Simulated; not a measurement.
# Does disorder add resistance in series? Nb(100) layers with 75 % W

Two lengths of the disordered region are known. What area resistance does the third give?

**Method.** Plane waves with PAW datasets at their recommended cutoffs (420 eV for most), Fermi-Dirac smearing; ballistic transmission by layer matching. The area resistance is RA = A (h/2e²)(1/T − 1/N), with T the zone-mean transmission per spin and N the lead's channels, both averaged over a few energies near the Fermi level; for magnets each spin is taken apart, with h/e², and the two conduct in parallel. Lateral cell 2x2, PBE, a fresh random draw for each length.

The runs, with one result withheld:

| length (Å) | channels N | RA (fΩ m²) |
| --- | --- | --- |
| 6.61 | 10.96 | 0.498 |
| 13.2 | 10.98 | 0.914 |
| 19.8 | 10.90 | ? |

**Estimate by hand.**

Ohm's law makes RA linear in the length: the slope is (0.914 − 0.498)/(13.2 − 6.61) = 0.0628 fΩ m² per Å, or 63 µΩ cm. Then 0.914 + 0.0628 × 6.61. Predicted: 1.33 fΩ m².

**The withheld run.**

1.14 fΩ m², so the prediction is 17 % too high. The three lengths together give 49 µΩ cm. Single draws scatter; these runs don't part the causes of the miss, and leave the question open.

Caveats: The scatterers repeat sideways with the small cell. The slope is a raw one; a model of isotropic scattering puts it 1.01 times the bulk value over these lengths. Atoms sit unrelaxed on the host's lattice, and the pair may not mix at random in practice. Spin-orbit coupling is left out, which matters for W.

Measured cost of this study's runs, whether or not they are used above (SCF and transmission, PBE, k-mesh 4×4×1, cutoff 420 eV), all on 4 threads of Arm Neoverse V2, shared host:

| formula | atoms | wall time |
| --- | --- | --- |
| Nb11W3 | 56 | 9.4 min |
| Nb2W | 72 | 23 min |
| Nb13W9 | 88 | 35 min |
